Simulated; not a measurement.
## I(V) of Tc(0001) + 1 layer Al(111) / 5.0 Å vacuum / Tc(0001)

Wanted: I(V), the biased transmission and the potential profile of Tc(0001) + 1 layer Al(111) / 5.0 Å vacuum / Tc(0001).

Calculated with an electronic-structure code; plane-wave DFT, PBE, PAW files; density and current solved under bias between two reservoirs (Landauer), atoms on ideal sites; PAW set dft+soft_1.

## (1) The structure

The cell holds 25 atoms: 24 Tc and 1 Al. Its edges and angles: a = 2.740 Å, b = 2.740 Å, c = 69.753 Å, α = 90.0°, β = 90.0°, γ = 120.0°. It derives from Tc and Al. Regions: left lead, 13 atoms (12 Tc and 1 Al); right lead, 12 atoms (12 Tc). Vacuum lies along c.

## (2) The bias sweep

The density is solved on a 8×8 mesh with one point along the slab's normal, since vacuum closes the cell; the transmission takes a finer 18×18 mesh, because tunnelling weighs small parts of the zone. The current is taken at 300 K, and the energy step of 0.036 eV resolves that Fermi function; the density is filled with the wider smearing of 0.1 eV, which the coarser mesh needs. The outer part of each lead acts as a reservoir. Both signs of the bias are run because the two electrodes differ.

Contents of input.yaml:

```yaml
crystal:
  lattice:
    - [2.74, 0.0, 0.0]
    - [-1.37, 2.3729096064, 0.0]
    - [0.0, 0.0, 69.7527346698]
  atoms:
    - { symbol: Tc, position: [0.3333333333, 0.6666666667, 0.1003544884] }
    - { symbol: Tc, position: [0.6666666667, 0.3333333333, 0.1318801341] }
    - { symbol: Tc, position: [0.3333333333, 0.6666666667, 0.1634057798] }
    - { symbol: Tc, position: [0.6666666667, 0.3333333333, 0.1949314255] }
    - { symbol: Tc, position: [0.3333333333, 0.6666666667, 0.2264570712] }
    - { symbol: Tc, position: [0.6666666667, 0.3333333333, 0.2579827169] }
    - { symbol: Tc, position: [0.3333333333, 0.6666666667, 0.2895083626] }
    - { symbol: Tc, position: [0.6666666667, 0.3333333333, 0.3210340083] }
    - { symbol: Tc, position: [0.3333333333, 0.6666666667, 0.352559654] }
    - { symbol: Tc, position: [0.6666666667, 0.3333333333, 0.3840852997] }
    - { symbol: Tc, position: [0.3333333333, 0.6666666667, 0.4156109454] }
    - { symbol: Tc, position: [0.6666666667, 0.3333333333, 0.4471365911] }
    - { symbol: Al, position: [0.0, 0.0, 0.4811816315] }
    - { symbol: Tc, position: [0.3333333333, 0.6666666667, 0.5528634089] }
    - { symbol: Tc, position: [0.6666666667, 0.3333333333, 0.5843890546] }
    - { symbol: Tc, position: [0.3333333333, 0.6666666667, 0.6159147003] }
    - { symbol: Tc, position: [0.6666666667, 0.3333333333, 0.647440346] }
    - { symbol: Tc, position: [0.3333333333, 0.6666666667, 0.6789659917] }
    - { symbol: Tc, position: [0.6666666667, 0.3333333333, 0.7104916374] }
    - { symbol: Tc, position: [0.3333333333, 0.6666666667, 0.7420172831] }
    - { symbol: Tc, position: [0.6666666667, 0.3333333333, 0.7735429288] }
    - { symbol: Tc, position: [0.3333333333, 0.6666666667, 0.8050685745] }
    - { symbol: Tc, position: [0.6666666667, 0.3333333333, 0.8365942202] }
    - { symbol: Tc, position: [0.3333333333, 0.6666666667, 0.8681198659] }
    - { symbol: Tc, position: [0.6666666667, 0.3333333333, 0.8996455116] }
kpoints:
  mp_grid: { grid: [8, 8, 1] }
hamiltonian:
  xc: pbe
  pseudopotentials: { kind: paw, paw: { Al: "soft_1/Al.paw" } }
scf:
  occupations: { method: fermi_dirac, width: 0.1 }
  max_iter: 80
output:
  current_voltage:
    leads: [[5, 7], [18, 20]]
    bias: [0.5, -0.5, 1.0, -1.0]
    kmesh: [18, 18]
    de: 0.036
    electrode_ends: [12, 13]
  write_potential: true
  write_density: true
  volumetric_format: npy
  elf: true
```

Started as:

```sh
$ dft run input.yaml --threads 4 --pin off --max-ram 15360MiB --backend cpu --events-out ev --progress --plain --runs-dir out
```

Numbers of over 12 decimals in the logs are rounded to 6 here.

The program printed:

```text
Engine: dft, aarch64-unknown-linux-gnu
Pseudopotentials: kind: paw
Pseudopotential: Tc, paw, valence charge 15, recommended cutoff 500 eV (normal), Tc.paw
Pseudopotential: Al, paw, valence charge 3, recommended cutoff 420 eV (normal), soft_1/Al.paw
Functional definition: PBE
  parameter kappa = 0.804
  parameter beta = 0.066725
  exchange = pbe_x(kappa = kappa, mu = beta*pi^2/3)
  correlation = pbe_c(beta = beta)
Crystal: 25 atoms, lattice volume = 453.516 Å³
Basis set: ecut = 500 eV, 11187 PW (Γ)
Bands: 218, of which v1, the nominal top of the filled ones, is band 182 counted from 1 (181 counted from 0)
Symmetry: 6 space group operations
Space group: P3m1 (ITA 156), of the structure as read, at distance tolerance 7.7e-5 Å
k-points: 10 of 64 (time reversal used)
Non-local potential: Tc, projectors of the file, l = 0: 3, l = 1: 3, l = 2: 2, l = 3: 2
Non-local potential: Al, projectors of the file, l = 0: 2, l = 1: 2, l = 2: 1
PAW form: soft (Blöchl's): semilocal exchange-correlation on the pseudo side does not see the compensation charge
PAW one-centre angular grid: Tc, 590 points (default); XC on 64 Gauss nodes
PAW one-centre angular grid: Al, 110 points (default); XC on 64 Gauss nodes
Initial wavefunctions: pseudopotential atomic-orbital guess
Functional: x = pbe(κ = 0.804, μ = 0.219515), c = pbe(β = 0.066725)
SCF iter   1: F=—  HF=-130097.239041 eV  |F-HF|=—  |Δ(HF+E_count)|=         —  Δρ=5.59e-2  dr2=3.93e2  ethr=3.10e-3  ⟨swp⟩=7.4  Hψ=8650  notcnv=0  defer=1
preconditioner: auto → LDOS  [metal: Δε(μ)=0.031 eV  Ē_g=4.641 eV  σ=0.100 eV  W_gap=0.08  n_scr=58 (ndim 8)  ℏωp=22.8 eV  f_vac=0.175  D(μ)=20.14/eV (n_scr^D=200)  β→1.0]
SCF iter   2: F=—  HF=-130089.522063 eV  |F-HF|=—  |Δ(HF+E_count)|=    7.72e0  Δρ=3.17e-2  dr2=7.13e1  ethr=3.10e-3  ⟨swp⟩=3.5  Hψ=5057  notcnv=0  defer=32
SCF iter   3: F=—  HF=-130087.843443 eV  |F-HF|=—  |Δ(HF+E_count)|=    1.68e0  Δρ=8.08e-3  dr2=6.16e0  ethr=3.10e-3  ⟨swp⟩=3.2  Hψ=3613  notcnv=0  defer=10
SCF iter   4: F=—  HF=-130087.749900 eV  |F-HF|=—  |Δ(HF+E_count)|=   9.35e-2  Δρ=2.33e-3  dr2=2.61e-1  ethr=1.70e-3  ⟨swp⟩=2.2  Hψ=2695  notcnv=0  defer=10
SCF iter   5: F=—  HF=-130087.725263 eV  |F-HF|=—  |Δ(HF+E_count)|=   2.46e-2  Δρ=7.54e-4  dr2=3.33e-2  ethr=7.20e-5  ⟨swp⟩=2.1  Hψ=3213  notcnv=0  defer=10
SCF iter   6: F=—  HF=-130087.724786 eV  |F-HF|=—  |Δ(HF+E_count)|=   4.77e-4  Δρ=1.82e-4  dr2=1.68e-3  ethr=9.19e-6  ⟨swp⟩=2.0  Hψ=2721  notcnv=0  defer=10
SCF iter   7: F=—  HF=-130087.724829 eV  |F-HF|=—  |Δ(HF+E_count)|=   4.26e-5  Δρ=5.76e-5  dr2=5.38e-5  ethr=4.61e-7  ⟨swp⟩=2.0  Hψ=3205  notcnv=0  defer=10
SCF iter   8: F=—  HF=-130087.726691 eV  |F-HF|=—  |Δ(HF+E_count)|=   1.86e-3  Δρ=1.75e-5  dr2=9.11e-6  ethr=1.48e-8  ⟨swp⟩=2.8  Hψ=4111  notcnv=0  defer=10
SCF iter   9: F=—  HF=-130087.726691 eV  |F-HF|=—  |Δ(HF+E_count)|=   4.99e-8  Δρ=6.54e-6  dr2=1.49e-6  ethr=2.51e-9  ⟨swp⟩=1.9  Hψ=2582  notcnv=0  defer=10
SCF iter  10: F=-130087.726691 eV  HF=-130087.726691 eV  |F-HF|=4.15e-8  |Δ(HF+E_count)|=   1.33e-8  Δρ=2.18e-6  dr2=5.42e-8  ethr=2.75e-11  ⟨swp⟩=7.0  Hψ=8884  notcnv=0
SCF 1 converged in 10 iterations: F = -130087.726691 eV  dr2 = 5.42e-8
  greatest PAW one-centre occupation: 0.990 electrons in one spin orbital (limit 2), on the Tc atom at site 16 (counted from 0), in its partial waves of l = 0
bias +0 V, iteration  1: dr2 2.69e-1 eV, mean Fermi level 16.3404 eV
bias +0 V, iteration  2: dr2 3.59e-3 eV, mean Fermi level 16.3420 eV
bias +0 V, iteration  3: dr2 1.76e-4 eV, mean Fermi level 16.3423 eV
bias +0 V, iteration  4: dr2 1.05e-5 eV, mean Fermi level 16.3422 eV
bias +0 V, iteration  5: dr2 5.33e-7 eV, mean Fermi level 16.3423 eV
bias +0 V, iteration  6: dr2 2.78e-8 eV, mean Fermi level 16.3423 eV
bias +0.5 V, iteration  1: dr2 1.02e3 eV, mean Fermi level 16.3418 eV
bias +0.5 V, iteration  2: dr2 2.21e1 eV, mean Fermi level 16.3287 eV
bias +0.5 V, iteration  3: dr2 9.55e-1 eV, mean Fermi level 16.3327 eV
bias +0.5 V, iteration  4: dr2 1.55e-2 eV, mean Fermi level 16.3336 eV
bias +0.5 V, iteration  5: dr2 9.38e-4 eV, mean Fermi level 16.3337 eV
bias +0.5 V, iteration  6: dr2 1.35e-4 eV, mean Fermi level 16.3337 eV
bias +0.5 V, iteration  7: dr2 3.73e-5 eV, mean Fermi level 16.3336 eV
bias +0.5 V, iteration  8: dr2 2.95e-6 eV, mean Fermi level 16.3336 eV
bias +0.5 V, iteration  9: dr2 4.02e-7 eV, mean Fermi level 16.3336 eV
bias +0.5 V, iteration 10: dr2 1.93e-8 eV, mean Fermi level 16.3336 eV
bias -0.5 V, iteration  1: dr2 9.97e-1 eV, mean Fermi level 16.3519 eV
bias -0.5 V, iteration  2: dr2 7.05e-3 eV, mean Fermi level 16.3519 eV
bias -0.5 V, iteration  3: dr2 2.18e-3 eV, mean Fermi level 16.3522 eV
bias -0.5 V, iteration  4: dr2 4.93e-5 eV, mean Fermi level 16.3521 eV
bias -0.5 V, iteration  5: dr2 3.19e-6 eV, mean Fermi level 16.3521 eV
bias -0.5 V, iteration  6: dr2 3.59e-6 eV, mean Fermi level 16.3521 eV
bias -0.5 V, iteration  7: dr2 7.41e-8 eV, mean Fermi level 16.3521 eV
bias +1 V, iteration  1: dr2 4.40e0 eV, mean Fermi level 16.3300 eV
bias +1 V, iteration  2: dr2 2.73e-1 eV, mean Fermi level 16.3366 eV
bias +1 V, iteration  3: dr2 5.74e-2 eV, mean Fermi level 16.3362 eV
bias +1 V, iteration  4: dr2 3.95e-3 eV, mean Fermi level 16.3371 eV
bias +1 V, iteration  5: dr2 1.66e-3 eV, mean Fermi level 16.3367 eV
bias +1 V, iteration  6: dr2 2.21e-4 eV, mean Fermi level 16.3368 eV
bias +1 V, iteration  7: dr2 6.69e-6 eV, mean Fermi level 16.3368 eV
bias +1 V, iteration  8: dr2 7.98e-7 eV, mean Fermi level 16.3368 eV
bias +1 V, iteration  9: dr2 5.68e-8 eV, mean Fermi level 16.3368 eV
bias -1 V, iteration  1: dr2 5.90e0 eV, mean Fermi level 16.3595 eV
bias -1 V, iteration  2: dr2 3.31e-2 eV, mean Fermi level 16.3607 eV
bias -1 V, iteration  3: dr2 4.57e-2 eV, mean Fermi level 16.3621 eV
bias -1 V, iteration  4: dr2 3.79e-3 eV, mean Fermi level 16.3624 eV
bias -1 V, iteration  5: dr2 8.84e-5 eV, mean Fermi level 16.3626 eV
bias -1 V, iteration  6: dr2 9.27e-6 eV, mean Fermi level 16.3627 eV
bias -1 V, iteration  7: dr2 1.75e-7 eV, mean Fermi level 16.3627 eV
bias -1 V, iteration  8: dr2 4.72e-8 eV, mean Fermi level 16.3627 eV
transmission: 175 of 1739 steps passed
transmission: 349 of 1739 steps passed
[...]
transmission: 1739 of 1739 steps passed
WARN: The output density's exchange-correlation potential varies sharply where the density is thin. Do not read a vacuum level from v_tot or v_xc, or from such a field of the output density. On a cell that repeats whose density bears no net charge and no dipole along the vacuum's axis use v_es (v_loc + v_h of the components); under efield.dipole_correction with no amplitude use v_es + v_field, which holds any externa [...]
SCF converged after 10 iterations
Free energy (F): -130087.726691 eV
Harris-Foulkes:  -130087.726691 eV  (|F-HF|=4.15e-8)
Internal energy: -130086.906493 eV  (E = F + TS)
E sigma→0 (E₀):  -130087.316592 eV
Entropy (-TS):   -0.820197 eV (-32.808 meV/atom)
Fermi energy:    16.335111 eV
--- Per-component energies (eV) ---
  E_band       = -3301.032880
  E_kinetic    = 14987.017233
  E_local      = -494656.832365  (includes V_loc(G=0)·N_el)
  E_nonlocal   = 6875.835848
  E_hartree    = 239743.908009
  E_xc         = -5782.385060
  E_vxc        = -7103.802439  (∫ρ·V_xc dr)
  E_paw        = -79147.797751  (= ΣΔE_a)
  E_vpaw       = -2891.095429  (= ΣTr[D̂ρ^β])
  E_aug_tail   = -0.000713  (compensation charges beyond the density's cutoff)
  E_ewald      = 187893.348306
  E_smearing   = -0.820197  (= −TS)
  E_closure    = 0.000000  (closes the sum)
  Σ components = -130087.726691   (vs F -130087.726691, Δ=0.00e0)
--- Band table (eV; the first three rows and the last of 10) ---
  k-point 0: bands = [... 178 lower, 15.3326, 15.3347, 15.3347, 15.3683, 15.4401, 15.4401, 15.4419, 15.4419, ... 32 higher]
  k-point 1: bands = [... 178 lower, 15.4609, 15.4846, 15.5100, 15.5229, 15.6090, 15.6097, 15.6197, 15.7001, ... 32 higher]
  k-point 2: bands = [... 178 lower, 15.8004, 15.8899, 15.8942, 16.1174, 16.1283, 16.1327, 16.3664, 16.3703, ... 32 higher]
  k-point 9: bands = [... 178 lower, 16.2083, 16.2944, 16.3036, 16.4681, 16.4696, 16.5392, 16.7675, 16.7943, ... 32 higher]
--- Current–voltage curve ---
  leads      : [5, 7] from 7.00 to 31.19 and [18, 20] from 38.56 to 62.75 Å, reservoirs outside 22.39 and 47.36
  electrodes : end at 33.56 and 38.56 Å
  density    : 370 bands, filled at a thermal energy of 1.000e-1 eV; current at 300 K
  bias (V)   current (A)   every other point   every other energy   edges, levels   drop (V)   electrons moved   misfit (meV)   iterations
        +0      0.0000e0            0.0000e0             0.0000e0        0.0000e0     +0.000            0.00e0           52.4   6
      +0.5     1.0678e-6           7.8642e-7            1.0817e-6       3.2509e-9     +0.478           4.98e-3           41.8   10
      -0.5    -1.2532e-6          -9.3655e-7           -1.2552e-6       2.0375e-8     -0.483          -7.55e-3           59.3   7
        +1     3.5257e-6           2.7338e-6            3.4785e-6       8.6979e-8     +0.939           1.08e-2           80.1   9
        -1    -3.8323e-6          -3.1246e-6           -3.8631e-6       4.1920e-8     -0.951          -1.41e-2           64.8   8
  At 0 V the conductance is 2.5108e-6 S, 3.8617e13 S/m².
```

Run time: 24 min. Hardware: 4 threads of Arm Neoverse V1, shared host; peak memory 5.4 GiB; 86 min of CPU time.

The column dr2 measures how far the density is from self-consistency, as an energy; F and HF (Harris–Foulkes) agree once it is small.

Numbers from this step:

```yaml
free_energy: -130087.7267 eV
energy_at_zero_smearing: -130087.3166 eV
fermi_energy: 16.34 eV
conductance_at_0_v: 3.86e13 S/m²
conductance_at_0_v_per_cell: 0.03241 G₀
current_at_0p5_v: 1.07e-6 A
voltage_drop_at_0p5_v: 0.4784 V
current_at_minus_0p5_v: -1.25e-6 A
voltage_drop_at_minus_0p5_v: -0.4832 V
current_at_1_v: 3.53e-6 A
voltage_drop_at_1_v: 0.9385 V
current_at_minus_1_v: -3.83e-6 A
voltage_drop_at_minus_1_v: -0.9512 V
cell_area: 6.502 Å²
i_v_at_the_lowest_positive_bias_per_cell: 0.02756 G₀
```

Cell area 6.502 Å². The current through one cell, I by bias:

```
bias (V)  current through one cell, I (μA)
  -1.000                             -3.83
  -0.500                             -1.25
   0.000                                 0
   0.500                              1.07
   1.000                              3.53
```

Curves for up to five of the biases; the window between the two Fermi levels is ±V/2. Transmission per spin, zone mean against energy, zero at the mean Fermi level; read off at these points:

```
energy (eV)     0 V   0.5 V  -0.5 V     1 V    -1 V
     -0.792       -       -       -  0.0211  0.0266
     -0.720       -       -       -  0.0282  0.0230
     -0.648       -       -       -  0.0274  0.0139
     -0.612       -       -       -  0.0379  0.0351
     -0.540       -  0.0600  0.0440  0.0340  0.0298
     -0.468       -  0.0363  0.0152  0.0519  0.0224
     -0.396       -  0.0604  0.0189  0.0836  0.0240
     -0.360       -  0.0601  0.0423  0.0875  0.0260
     -0.288  0.0238  0.0400  0.0563  0.0502  0.0342
     -0.216  0.0169  0.0281  0.0296  0.0371  0.0654
     -0.144  0.0303  0.0358  0.0324  0.0410  0.0572
     -0.108  0.0329  0.0253  0.0267  0.0522  0.0725
     -0.036  0.0325  0.0242  0.0266  0.0425  0.0874
      0.000  0.0295  0.0123  0.0285  0.0328  0.0625
      0.036  0.0317  0.0116  0.0189  0.0245  0.0547
      0.108  0.0363  0.0342  0.0333  0.0277  0.0572
      0.144  0.0330  0.0369  0.0384  0.0294  0.0488
      0.216  0.0365  0.0295  0.0384  0.0313  0.0816
      0.288  0.0407  0.0348  0.0432  0.0456  0.0294
      0.360       -  0.0322  0.0623  0.0450  0.0305
      0.396       -  0.0385  0.0821  0.0367  0.0283
      0.468       -  0.0286  0.0476  0.0461  0.0332
      0.540       -  0.0455  0.0431  0.0294  0.0727
      0.612       -       -       -  0.0259  0.0396
      0.648       -       -       -  0.0252  0.0279
      0.720       -       -       -  0.0704  0.0335
      0.792       -       -       -  0.0351  0.0348
```

Table of open channels of the leads at 0 V, zone mean by energy, zero at the Fermi level:

```
energy (eV)  channels left  channels right
     -0.288           1.53            1.54
     -0.252           1.60            1.60
     -0.216           1.43            1.40
     -0.180           1.47            1.47
     -0.144           1.52            1.49
     -0.108           1.46            1.46
     -0.072           1.49            1.47
     -0.036           1.51            1.51
      0.000           1.51            1.51
      0.036           1.51            1.51
      0.072           1.56            1.56
      0.108           1.49            1.49
      0.144           1.40            1.40
      0.180           1.54            1.47
      0.216           1.41            1.41
      0.252           1.45            1.45
      0.288           1.45            1.38
```

The Hartree potential energy less that at 0 V, planar mean by z:

```
z (Å)  0.5 V (eV)  -0.5 V (eV)  1 V (eV)  -1 V (eV)
    0    -0.00755       0.0104  -0.00977     0.0190
    5       0.226       -0.226     0.463     -0.450
   10       0.241       -0.240     0.495     -0.479
   15       0.240       -0.239     0.490     -0.476
   20       0.237       -0.235     0.479     -0.465
   25       0.227       -0.232     0.454     -0.462
   30       0.201       -0.231     0.385     -0.456
   35       0.141       -0.196     0.190     -0.358
   40      -0.214        0.238    -0.443      0.462
   45      -0.237        0.248    -0.457      0.479
   50      -0.251        0.254    -0.484      0.500
   55      -0.258        0.259    -0.503      0.517
   60      -0.259        0.260    -0.505      0.521
   65      -0.233        0.237    -0.461      0.474
```

ELF in the ca plane at fractional y = 0.333, with atoms of Tc within 0.2 Å of it. It is the smooth field of the valence electrons, not physical close to the nuclei.

Values, 5 rows by 16 columns, each cell a mean:
```
0.26 0.31 0.63 0.39 0.28 0.29 0.51 0.53 0.40 0.70 0.54 0.08 0.17 0.31 0.27 0.34
0.34 0.36 0.55 0.48 0.35 0.33 0.54 0.56 0.39 0.70 0.51 0.07 0.21 0.44 0.34 0.41
0.27 0.30 0.61 0.39 0.29 0.30 0.50 0.51 0.40 0.70 0.54 0.08 0.17 0.31 0.28 0.34
0.41 0.27 0.29 0.28 0.36 0.30 0.30 0.29 0.45 0.57 0.55 0.08 0.11 0.25 0.39 0.28
0.39 0.27 0.29 0.28 0.35 0.29 0.29 0.29 0.45 0.56 0.55 0.08 0.11 0.24 0.38 0.28
```
Columns run along c (16.0 Å, from fractional 0.35 to 0.58 of the cell), rows up along a (2.7 Å). Atoms in or near the plane, at fractional coordinates: Tc at (0.38, 0.67), Tc at (0.45, 0.67).

Valence density in the ca plane at fractional y = 0.333, with atoms of Tc within 0.2 Å of it. It is the smooth field of the valence electrons, not physical close to the nuclei.

Ten steps, logarithmic in the rise over the least value, from '0' (0.0 e/Å³) to '9' (7.1 e/Å³), each cell a mean:
```
44434588753344434688753223221100000123444345
33334799964333334799963323221100000122333347
33335899974333335899974323221100000122333358
33334799964333334799963223221100000123333347
45433577643445434577643223221100000123454335
66543344433466543344432222221100000124665433
67643334333467543334332222221100000124665433
56543445433456543445432222221100000124565434
```
Columns run along c (16.0 Å, from fractional 0.35 to 0.58 of the cell), rows up along a (2.7 Å). Atoms in or near the plane, at fractional coordinates: Tc at (0.38, 0.67), Tc at (0.45, 0.67).

Electrostatic potential energy in the ca plane at fractional y = 0.333, with atoms of Tc within 0.2 Å of it. With pseudopotentials it is smooth inside the atoms' cores, unlike the true potential.

Ten even steps from '0' (-91 eV) to '9' (21 eV), each cell a mean:
```
98999854689998999853689999999999999999989998
99998600279999998500279999999999999999999985
99998500169999998400169999999999999999999984
99999610279999998610279999999999999999999986
88899865789988999865789998999999999999888998
77899988999877899988999988899999999998778999
76799999999876899999999988889999999998768999
87899988899987899988899988899999999999878999
```
Columns run along c (16.0 Å, from fractional 0.35 to 0.58 of the cell; values clipped at the 3rd and 97th percentile), rows up along a (2.7 Å). Atoms in or near the plane, at fractional coordinates: Tc at (0.38, 0.67), Tc at (0.45, 0.67).

The biased cycles converged, and the potential of a lead differs from one period to the next by at most 80 meV, more than the few hundredths of an eV wanted.

By hand: at 1 V the transmission averages 0.0469 per spin between −V/2 and V/2, so I ≈ G0 T V = 7.748×10⁻⁵ S × 0.0469 × 1 V = 3.6e-6 A, against 3.5e-6 A from the program's sum.

## (3) Differences of the sweep

This step: plane-wave DFT, PBE, PAW files; density and current solved under bias between two reservoirs (Landauer), differences of the sweep; PAW set dft+soft_1.

Table of dI/dV by differences by bias:

```
bias (V)  dI/dV by differences (G0 a cell)
  -0.750                            0.0666
  -0.250                            0.0323
   0.250                            0.0276
   0.750                            0.0634
```

Rectification, by row:

```
|V| (V)  I(+V) / |I(-V)|
    0.5           0.8521
      1             0.92
```

## (4) Summary of results

| Quantity | Value |
| --- | --- |
| conductance at 0 V | 3.9e13 S/m² |
| current density at -1 V | -5.89e13 A/m² |
| current density at -0.5 V | -1.93e13 A/m² |
| current density at 0.5 V | 1.64e13 A/m² |
| current density at 1 V | 5.42e13 A/m² |
| voltage drop at 1 V | 0.939 V |

**Reading.** The junction passes 5.4e13 A/m² at 1 V and has a conductance of 3.9e13 S/m² at 0 V. With 0.032 G0 per surface cell the junction is in the tunnelling regime. 93.9 % of the bias falls between the cuts in the two leads at 1 V, the rest at the reservoirs. From 0.5 to 1 V in size, I/V changes by a factor of 1.7 on the positive branch (superlinear) and 1.5 on the negative one (superlinear). At ±1 V the current is 1.1 times larger when the upper lead has the higher Fermi level, and the half mesh gives the same sense (1.1). The leads' potential fails to repeat by up to 80 meV, more than the few hundredths of an eV wanted. On every other k-point the current differs by up to 26 % (at 0.5 V), so the mesh isn't converged. Al(111) is compressed by 4.3 % in plane to fit Tc(0001).

[Logs are printed without paths, hosts, clocks, repeated set-up lines and the standing remarks that a program may print on its own settings, such as how far it seeks lower states.]

[Hosts, paths, dates, database ids (printed as entryN), source tags and the programs' standing remarks are cut or masked in the printed files.]
